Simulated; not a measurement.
# S on Ti(0001): change of the work function, part 2 of 5

Wanted: Δφ(θ) for S/Ti(0001), starting from the hcp site.

Plane-wave DFT, PBE, built-in PAW (the session's first sound run).

So far, work function, upper face (eV): step 2 (the clean slab) 4.37.

## Step 3: Adsorbate added, k-mesh 4×4×1, coverage 0.111 ML

System of this step: S/Ti(0001). The cell holds 37 atoms: 36 Ti and 1 S. Its edges and angles: a = 8.850 Å, b = 8.850 Å, c = 27.122 Å, α = 90.0°, β = 90.0°, γ = 60.0°. Vacuum lies along c.

The clean slab as it ended is repeated in the plane and the adsorbate is set on one face; the cell's size fixes the coverage, and the k-mesh shrinks with it to keep the sampling density about even. Adsorbate and upper layers relax, since the dipole depends on the height.

input.yaml

```yaml
crystal:
  lattice:
    - [8.8500000001, 0.0, 0.0]
    - [4.425, 7.6643248235, 0.0]
    - [0.0, 0.0, 27.121613407]
  atoms:
    - { symbol: Ti, position: [0.2222222222, 0.2222222222, 0.3318386655] }
    - { symbol: Ti, position: [0.0, 0.0, 0.4182015217] }
    - { symbol: Ti, position: [0.2222222222, 0.2222222222, 0.5070717441] }
    - { symbol: Ti, position: [0.0, 0.0, 0.5870328745] }
    - { symbol: Ti, position: [0.2222222222, 0.5555555556, 0.3318386655] }
    - { symbol: Ti, position: [0.0, 0.3333333333, 0.4182015217] }
    - { symbol: Ti, position: [0.2222222222, 0.5555555556, 0.5070717441] }
    - { symbol: Ti, position: [0.0, 0.3333333333, 0.5870328745] }
    - { symbol: Ti, position: [0.2222222222, 0.8888888889, 0.3318386655] }
    - { symbol: Ti, position: [0.0, 0.6666666667, 0.4182015217] }
    - { symbol: Ti, position: [0.2222222222, 0.8888888889, 0.5070717441] }
    - { symbol: Ti, position: [0.0, 0.6666666667, 0.5870328745] }
    - { symbol: Ti, position: [0.5555555556, 0.2222222222, 0.3318386655] }
    - { symbol: Ti, position: [0.3333333333, 0.0, 0.4182015217] }
    - { symbol: Ti, position: [0.5555555556, 0.2222222222, 0.5070717441] }
    - { symbol: Ti, position: [0.3333333333, 0.0, 0.5870328745] }
    - { symbol: Ti, position: [0.5555555556, 0.5555555556, 0.3318386655] }
    - { symbol: Ti, position: [0.3333333333, 0.3333333333, 0.4182015217] }
    - { symbol: Ti, position: [0.5555555556, 0.5555555556, 0.5070717441] }
    - { symbol: Ti, position: [0.3333333333, 0.3333333333, 0.5870328745] }
    - { symbol: Ti, position: [0.5555555556, 0.8888888889, 0.3318386655] }
    - { symbol: Ti, position: [0.3333333333, 0.6666666667, 0.4182015217] }
    - { symbol: Ti, position: [0.5555555556, 0.8888888889, 0.5070717441] }
    - { symbol: Ti, position: [0.3333333333, 0.6666666667, 0.5870328745] }
    - { symbol: Ti, position: [0.8888888889, 0.2222222222, 0.3318386655] }
    - { symbol: Ti, position: [0.6666666667, 0.0, 0.4182015217] }
    - { symbol: Ti, position: [0.8888888889, 0.2222222222, 0.5070717441] }
    - { symbol: Ti, position: [0.6666666667, 0.0, 0.5870328745] }
    - { symbol: Ti, position: [0.8888888889, 0.5555555556, 0.3318386655] }
    - { symbol: Ti, position: [0.6666666667, 0.3333333333, 0.4182015217] }
    - { symbol: Ti, position: [0.8888888889, 0.5555555556, 0.5070717441] }
    - { symbol: Ti, position: [0.6666666667, 0.3333333333, 0.5870328745] }
    - { symbol: Ti, position: [0.8888888889, 0.8888888889, 0.3318386655] }
    - { symbol: Ti, position: [0.6666666667, 0.6666666667, 0.4182015217] }
    - { symbol: Ti, position: [0.8888888889, 0.8888888889, 0.5070717441] }
    - { symbol: Ti, position: [0.6666666667, 0.6666666667, 0.5870328745] }
    - { symbol: S, position: [0.2222222222, 0.2222222222, 0.6681613345] }
kpoints:
  mp_grid: { grid: [4, 4, 1] }
hamiltonian:
  xc: pbe
scf:
  occupations: { method: fermi_dirac, width: 0.1 }
  convergence: { dr2_threshold: 1.0e-08 }
efield:
  axis: 3
  dipole_correction: true
  ramp_position: 0.97
  ramp_width: 0.06
relax:
  f_tol: 0.02
  max_steps: 60
  constraints:
    - { sites: [0, 1, 4, 5, 8, 9, 12, 13, 16, 17, 20, 21, 24, 25, 28, 29, 32, 33] }
output:
  bader: true
  write_potential: true
  write_density: true
  volumetric_format: npy
```

The run is started by

```
> dft run input.yaml --threads 4 --pin off --max-ram 12288MiB --backend cpu --events-out ev --progress --plain --runs-dir out
```

Numbers of over 12 decimals in the logs are rounded to 6 here.

Output:

```text
[...]
Crystal: 37 atoms, lattice volume = 1839.639 Å³
Basis set: ecut = 420 eV, 35917 PW (Γ), exchange–correlation on 120×120×384 points (8 copies of the dense FFT grid, shifted against one another)
Bands: 263, of which v1, the nominal top of the filled ones, is band 219 counted from 1 (218 counted from 0)
Symmetry: 6 space group operations
[...]
k-points: 4 of 16 (time reversal used)
[...]
SCF iter   1: F=—  HF=-90876.377308 eV  |F-HF|=—  |Δ(HF+E_count)|=         —  Δρ=5.42e-3  dr2=2.27e0  ethr=1.77e-3  p=-0.183 e·Å  D=-1.80e-2 V/Å  ΔV_dip=0.49 eV  dr2_dipole=3.70e-2  V_vac-E_F(+/−)=4.56/4.07 eV  ⟨swp⟩=9.8  Hψ=5191  notcnv=0
[...]
SCF iter  10: F=-90876.303204 eV  HF=-90876.303204 eV  |F-HF|=1.49e-8  |Δ(HF+E_count)|=   1.44e-7  Δρ=4.82e-7  dr2=9.31e-9  ethr=2.28e-12  p=-0.161 e·Å  D=-1.59e-2 V/Å  ΔV_dip=0.43 eV  dr2_dipole=2.18e-10  V_vac-E_F(+/−)=4.85/4.42 eV  ⟨swp⟩=20.8  Hψ=10981  notcnv=0
SCF 1 converged in 10 iterations: F = -90876.303204 eV  dr2 = 9.31e-9
[...]
relax step   1: F+E_penalty+E_count = -90876.30320376 eV  Δ(F+E_penalty+E_count) = +0.000e0 eV  max|allowed force component| = 3.216e0 eV/Å  Δτ_max = 0.0000 Å  (10 SCF iters, accepted)
[...]
SCF iter  10: F=-90877.086545 eV  HF=-90877.086545 eV  |F-HF|=5.75e-9  |Δ(HF+E_count)|=   3.05e-8  Δρ=2.59e-7  dr2=1.81e-9  ethr=2.28e-12  p=-0.084 e·Å  D=-8.29e-3 V/Å  ΔV_dip=0.22 eV  dr2_dipole=5.10e-11  V_vac-E_F(+/−)=4.64/4.42 eV  ⟨swp⟩=14.2  Hψ=8811  notcnv=0
SCF 2 converged in 10 iterations: F = -90877.086545 eV  dr2 = 1.81e-9
relax step   2: F+E_penalty+E_count = -90877.08654493 eV  Δ(F+E_penalty+E_count) = -7.833e-1 eV  max|allowed force component| = 1.957e0 eV/Å  Δτ_max = 0.1949 Å  (10 SCF iters, accepted)
SCF iter   1: F=—  HF=-90877.385569 eV  |F-HF|=—  |Δ(HF+E_count)|=         —  Δρ=3.65e-3  dr2=7.96e-1  ethr=1.46e-3  p=-0.084 e·Å  D=-8.29e-3 V/Å  ΔV_dip=0.22 eV  dr2_dipole=1.71e-2  V_vac-E_F(+/−)=4.65/4.42 eV  ⟨swp⟩=3.8  Hψ=1830  notcnv=0
[...]
SCF iter  10: F=-90877.308026 eV  HF=-90877.308026 eV  |F-HF|=8.86e-9  |Δ(HF+E_count)|=   3.86e-8  Δρ=3.02e-7  dr2=3.68e-9  ethr=2.28e-12  p=-0.020 e·Å  D=-1.95e-3 V/Å  ΔV_dip=0.05 eV  dr2_dipole=1.61e-10  V_vac-E_F(+/−)=4.47/4.42 eV  ⟨swp⟩=17.0  Hψ=11512  notcnv=0
SCF 3 converged in 10 iterations: F = -90877.308026 eV  dr2 = 3.68e-9
relax step   3: F+E_penalty+E_count = -90877.30802615 eV  Δ(F+E_penalty+E_count) = -2.215e-1 eV  max|allowed force component| = 4.979e-1 eV/Å  Δτ_max = 0.1949 Å  (10 SCF iters, accepted)
[...]
relax step   4: F+E_penalty+E_count = -90877.33291411 eV  Δ(F+E_penalty+E_count) = -2.489e-2 eV  max|allowed force component| = 4.901e-2 eV/Å  Δτ_max = 0.0430 Å  (10 SCF iters, accepted)
[...]
relax step   5: F+E_penalty+E_count = -90877.33509215 eV  Δ(F+E_penalty+E_count) = -2.178e-3 eV  max|allowed force component| = 3.108e-2 eV/Å  Δτ_max = 0.0208 Å  (9 SCF iters, accepted)
SCF iter   1: F=—  HF=-90877.334177 eV  |F-HF|=—  |Δ(HF+E_count)|=         —  Δρ=2.85e-4  dr2=7.63e-3  ethr=8.12e-5  p=-0.033 e·Å  D=-3.25e-3 V/Å  ΔV_dip=0.09 eV  dr2_dipole=1.82e-4  V_vac-E_F(+/−)=4.51/4.42 eV  ⟨swp⟩=1.0  Hψ=1244  notcnv=0
[...]
SCF iter   7: F=-90877.335286 eV  HF=-90877.335286 eV  |F-HF|=2.44e-8  |Δ(HF+E_count)|=   9.05e-8  Δρ=4.27e-7  dr2=6.13e-9  ethr=2.28e-12  p=-0.032 e·Å  D=-3.13e-3 V/Å  ΔV_dip=0.08 eV  dr2_dipole=4.20e-10  V_vac-E_F(+/−)=4.50/4.42 eV  ⟨swp⟩=10.8  Hψ=8516  notcnv=0
SCF 6 converged in 7 iterations: F = -90877.335286 eV  dr2 = 6.13e-9
relax step   6: F+E_penalty+E_count = -90877.33528567 eV  Δ(F+E_penalty+E_count) = -1.935e-4 eV  max|allowed force component| = 5.466e-3 eV/Å  Δτ_max = 0.0065 Å  (7 SCF iters, accepted)
NSCF: frozen V_eff on 4 k-points
[...]
WARN: The output density's exchange-correlation potential varies sharply where the density is thin. Do not read a vacuum level from v_tot or v_xc, or from such a field of the output density. On a cell that repeats whose density bears no net charge and no dipole along the vacuum's axis use v_es (v_loc + v_h of the components); under efield.dipole_correction with no amplitude use v_es + v_field, which holds any externa [...]
SCF converged after 7 iterations
Free energy (F): -90877.335286 eV
[...]
Internal energy: -90875.096943 eV  (E = F + TS)
E sigma→0 (E₀):  -90876.216114 eV
Entropy (-TS):   -2.238342 eV (-60.496 meV/atom)
Fermi energy:    1.845655 eV
Dipole field:    D = -0.003142 V/Å  (p = -0.031941 e·Å, saw-weighted, corrected)
Work function:   Φ+ = 4.5029 eV   Φ− = 4.4177 eV
[...]
--- Forces (eV/Å), atoms counted from 1 ---
  atom   1  Ti    -0.00000000    -0.00000000     0.59601144
  atom   2  Ti     0.05295395     0.03057298    -0.68691493
  atom   3  Ti    -0.00000000     0.00000000     0.00437014
  atom   4  Ti     0.00151721     0.00087596     0.00048170
  atom   5  Ti     0.00199765     0.00582269     0.59672666
  atom   6  Ti     0.00224795    -0.00129786    -0.49669933
  atom   7  Ti    -0.00014865    -0.00092591     0.00054063
  atom   8  Ti     0.00098967    -0.00057139    -0.00546570
  atom   9  Ti    -0.00404377    -0.00464137     0.59672666
  atom  10  Ti     0.00000000    -0.06114595    -0.68691493
  atom  11  Ti     0.00072754     0.00059170     0.00054063
  atom  12  Ti     0.00000000    -0.00175193     0.00048170
  atom  13  Ti     0.00604143    -0.00118133     0.59672666
  atom  14  Ti    -0.00000000     0.00259571    -0.49669933
  atom  15  Ti    -0.00087619     0.00033422     0.00054063
  atom  16  Ti    -0.00000000     0.00114277    -0.00546570
  atom  17  Ti    -0.00000000     0.00000000     0.61303619
  atom  18  Ti    -0.00224795    -0.00129786    -0.49669933
  atom  19  Ti    -0.00000000     0.00000000    -0.00476312
  atom  20  Ti    -0.00098967    -0.00057139    -0.00546570
  atom  21  Ti     0.00404377    -0.00464137     0.59672666
  atom  22  Ti    -0.03306575     0.01909052    -0.59811103
  atom  23  Ti    -0.00072754     0.00059170     0.00054063
  atom  24  Ti    -0.00180440     0.00104177     0.00198599
  atom  25  Ti    -0.00604143    -0.00118133     0.59672666
  atom  26  Ti    -0.05295395     0.03057298    -0.68691493
  atom  27  Ti     0.00087619     0.00033422     0.00054063
  atom  28  Ti    -0.00151721     0.00087596     0.00048170
  atom  29  Ti    -0.00199765     0.00582269     0.59672666
  atom  30  Ti     0.00000000    -0.03818103    -0.59811103
  atom  31  Ti     0.00014865    -0.00092591     0.00054063
  atom  32  Ti     0.00000000    -0.00208354     0.00198599
  atom  33  Ti    -0.00000000    -0.00000000     0.55785504
  atom  34  Ti     0.03306575     0.01909052    -0.59811103
  atom  35  Ti    -0.00000000     0.00000000    -0.00122885
  atom  36  Ti     0.00180440     0.00104177     0.00198599
  atom  37  S      0.00000000    -0.00000000     0.00534822
  max |Σ_I F_I| component: 6.28e-5 eV/Å
--- Band table (eV) ---
  k-point 0: bands = [... 215 lower, 1.8335, 1.8570, 1.8570, 1.8780, 1.9055, 1.9181, 1.9181, 1.9408, ... 40 higher]
  k-point 1: bands = [... 215 lower, 1.7637, 1.7845, 1.7927, 1.8430, 1.8790, 1.8869, 1.8892, 1.9486, ... 40 higher]
  k-point 2: bands = [... 215 lower, 1.7563, 1.7911, 1.8254, 1.8324, 1.8670, 1.8729, 1.9505, 1.9903, ... 40 higher]
  k-point 3: bands = [... 215 lower, 1.7090, 1.7725, 1.7879, 1.8510, 1.8669, 1.8794, 1.9148, 1.9615, ... 40 higher]
--- Relaxed structure (6 steps of the walk, 6 accepted, 0 SCFs on fresh bases) ---
  F+E_penalty+E_count = -90877.33528567 eV   max|allowed force component| = 5.466e-3 eV/Å
  atoms:
    - { symbol: Ti, position: [0.222222, 0.222222, 0.3318386655] }
    - { symbol: Ti, position: [-1.111112578321126e-11, -1.1111125783211261e-11, 0.418202] }
    - { symbol: Ti, position: [0.222222, 0.222222, 0.508097] }
    - { symbol: Ti, position: [-0.00250386, -0.00250386, 0.584959] }
    - { symbol: Ti, position: [0.222222, 0.555556, 0.3318386655] }
    - { symbol: Ti, position: [2.2222196305321518e-11, 0.333333, 0.418202] }
    - { symbol: Ti, position: [0.223382, 0.554375, 0.506907] }
    - { symbol: Ti, position: [-0.00031582, 0.333491, 0.590709] }
    - { symbol: Ti, position: [0.222222, 0.888889, 0.3318386655] }
    - { symbol: Ti, position: [-1.1111112030448567e-11, 0.666667, 0.418202] }
    - { symbol: Ti, position: [0.223382, 0.888910, 0.506907] }
    - { symbol: Ti, position: [-0.00250386, 0.671674, 0.584959] }
    - { symbol: Ti, position: [0.555556, 0.222222, 0.3318386655] }
    - { symbol: Ti, position: [0.333333, 2.2222210308134437e-11, 0.418202] }
    - { symbol: Ti, position: [0.554375, 0.223382, 0.506907] }
    - { symbol: Ti, position: [0.333491, -0.00031582, 0.590709] }
    - { symbol: Ti, position: [0.555556, 0.555556, 0.3318386655] }
    - { symbol: Ti, position: [0.333333, 0.333333, 0.418202] }
    - { symbol: Ti, position: [0.555556, 0.555556, 0.506011] }
    - { symbol: Ti, position: [0.333491, 0.333491, 0.590709] }
    - { symbol: Ti, position: [0.555556, 0.888889, 0.3318386655] }
    - { symbol: Ti, position: [0.333333, 0.666667, 0.418202] }
    - { symbol: Ti, position: [0.554375, 0.888910, 0.506907] }
    - { symbol: Ti, position: [0.337838, 0.664414, 0.586807] }
    - { symbol: Ti, position: [0.888889, 0.222222, 0.3318386655] }
    - { symbol: Ti, position: [0.666667, -1.1111125783211258e-11, 0.418202] }
    - { symbol: Ti, position: [0.888910, 0.223382, 0.506907] }
    - { symbol: Ti, position: [0.671674, -0.00250386, 0.584959] }
    - { symbol: Ti, position: [0.888889, 0.555556, 0.3318386655] }
    - { symbol: Ti, position: [0.666667, 0.333333, 0.418202] }
    - { symbol: Ti, position: [0.888910, 0.554375, 0.506907] }
    - { symbol: Ti, position: [0.664414, 0.337838, 0.586807] }
    - { symbol: Ti, position: [0.888889, 0.888889, 0.3318386655] }
    - { symbol: Ti, position: [0.666667, 0.666667, 0.418202] }
    - { symbol: Ti, position: [0.888889, 0.888889, 0.504078] }
    - { symbol: Ti, position: [0.664414, 0.664414, 0.586807] }
    - { symbol: S, position: [0.222222, 0.222222, 0.653623] }
--- Bader charges: 37 sites ---
  site symbol  charge [e]  shift [e]
     0     Ti     -0.0580     0.0000
     1     Ti      0.0603     0.0000
     2     Ti     -0.0744     0.0000
     3     Ti     -0.1538     0.0000
     4     Ti     -0.0546     0.0000
     5     Ti      0.0248     0.0000
     6     Ti      0.1383     0.0000
     7     Ti      0.3583     0.0002
     8     Ti     -0.0546     0.0000
     9     Ti      0.0604     0.0000
    10     Ti      0.1383     0.0000
    11     Ti     -0.1538     0.0000
    12     Ti     -0.0546     0.0000
    13     Ti      0.0248     0.0000
    14     Ti      0.1383     0.0000
    15     Ti      0.3582     0.0002
    16     Ti     -0.0551     0.0000
    17     Ti      0.0227     0.0000
    18     Ti      0.1196     0.0000
    19     Ti      0.3583     0.0002
    20     Ti     -0.0546     0.0000
    21     Ti      0.0630     0.0000
    22     Ti      0.1383     0.0000
    23     Ti     -0.1429     0.0000
    24     Ti     -0.0546     0.0000
    25     Ti      0.0604     0.0000
    26     Ti      0.1383     0.0000
    27     Ti     -0.1538     0.0000
    28     Ti     -0.0546     0.0000
    29     Ti      0.0631     0.0000
    30     Ti      0.1383     0.0000
    31     Ti     -0.1429     0.0000
    32     Ti     -0.0568     0.0000
    33     Ti      0.0627     0.0000
    34     Ti      0.1560     0.0000
    35     Ti     -0.1430     0.0000
    36      S     -1.1603     0.0005
  estimated error of the sums over rays = 6.2e-4 e
```

It took 15 min on 4 threads of Arm Neoverse V1, shared host; peak memory 7.9 GiB.

Relaxation path:

```tsv
step	energy less that of the first step (eV)	largest force component (eV/Å)
1	0.0000	3.2156
2	-0.7833	1.9571
3	-1.0048	0.4979
4	-1.0297	0.0490
5	-1.0319	0.0311
6	-1.0321	0.0055
```

Forces are held to the 6 operations that the run works with; a distortion that breaks them can't arise in this run.

The atoms that moved most (Å):

```tsv
atom	dx	dy	dz	length
S37	0.000	0.000	-0.394	0.394
Ti20	0.002	0.001	0.100	0.100
Ti16	0.000	-0.002	0.100	0.100
Ti8	-0.002	0.001	0.100	0.100
Ti35	0.000	0.000	-0.081	0.081
Ti28	0.033	-0.019	-0.056	0.068
Ti4	-0.033	-0.019	-0.056	0.068
Ti12	0.000	0.038	-0.056	0.068
```

Final coordinates:

```xyz
37
Lattice="8.8500 0.0000 0.0000 4.4250 7.6643 0.0000 0.0000 0.0000 27.1216" Properties=species:S:1:pos:R:3
Ti    2.9500    1.7032    9.0000
Ti    0.0000    0.0000   11.3423
Ti    2.9500    1.7032   13.7804
Ti   -0.0332   -0.0192   15.8650
Ti    4.4250    4.2580    9.0000
Ti    1.4750    2.5548   11.3423
Ti    4.4300    4.2489   13.7481
Ti    1.4729    2.5560   16.0210
Ti    5.9000    6.8127    9.0000
Ti    2.9500    5.1095   11.3423
Ti    5.9104    6.8129   13.7481
Ti    2.9500    5.1479   15.8650
Ti    5.9000    1.7032    9.0000
Ti    2.9500    0.0000   11.3423
Ti    5.8947    1.7121   13.7481
Ti    2.9500   -0.0024   16.0210
Ti    7.3750    4.2580    9.0000
Ti    4.4250    2.5548   11.3423
Ti    7.3750    4.2580   13.7238
Ti    4.4271    2.5560   16.0210
Ti    8.8500    6.8127    9.0000
Ti    5.9000    5.1095   11.3423
Ti    8.8396    6.8129   13.7481
Ti    5.9299    5.0923   15.9152
Ti    8.8500    1.7032    9.0000
Ti    5.9000    0.0000   11.3423
Ti    8.8553    1.7121   13.7481
Ti    5.9332   -0.0192   15.8650
Ti   10.3250    4.2580    9.0000
Ti    7.3750    2.5548   11.3423
Ti   10.3200    4.2489   13.7481
Ti    7.3750    2.5893   15.9152
Ti   11.8000    6.8127    9.0000
Ti    8.8500    5.1095   11.3423
Ti   11.8000    6.8127   13.6714
Ti    8.8201    5.0923   15.9152
S     2.9500    1.7032   17.7273
```

Numbers from this step:

```yaml
energy_at_zero_smearing: -90876.2161 eV
work_function_upper_face: 4.503 eV
work_function_lower_face: 4.418 eV
dipole_along_the_normal: -0.03194 e·Å
step_between_the_vacuum_levels: 0.08522 eV
```

Running mean over 2.342 Å of the planar mean; the ramp of the sawtooth is left out. The electron's electrostatic potential energy less the Fermi level by z:

z (Å), electron's electrostatic potential energy less the Fermi level (eV) and a bar from the least value:
```
        4       4.42 ##############################
        5       4.40 ##############################
        6       4.23 #############################
        7       2.89 ##########################
        8      -3.13 ###########
        9      -6.74 ##
       10      -6.59 ##
       11      -6.58 ##
       12      -6.43 ###
       13      -6.38 ###
       14      -6.90 ##
       15      -7.52 
       16      -6.88 ##
       17      -3.34 ##########
       18       2.25 ########################
       19       3.92 #############################
       20       4.46 ##############################
       21       4.50 ##############################
       22       4.50 ##############################
       23       4.50 ##############################
       24       4.50 ##############################
```

The relaxation took 6 steps and lowered the energy by 1.0 eV; the largest force on the free atoms ends at 0.0055 eV/Å.

The covered face has 4.50 eV, +0.13 eV against the clean one; the bare back face has moved by -0.01 eV, a measure of how thin the slab is.

(Part 2 of 5 ends here.)

[Logs are printed without paths, hosts, clocks, repeated set-up lines and the standing remarks that a program may print on its own settings, such as how far it seeks lower states.]

[Hosts, paths, dates, database ids (printed as entryN), source tags and the programs' standing remarks are cut or masked in the printed files.]

[Maps of the electrostatic potential energy from the program leave out the sawtooth potential of an applied field or a dipole correction, so their vacuum need not be flat; planar profiles and work functions include it.]
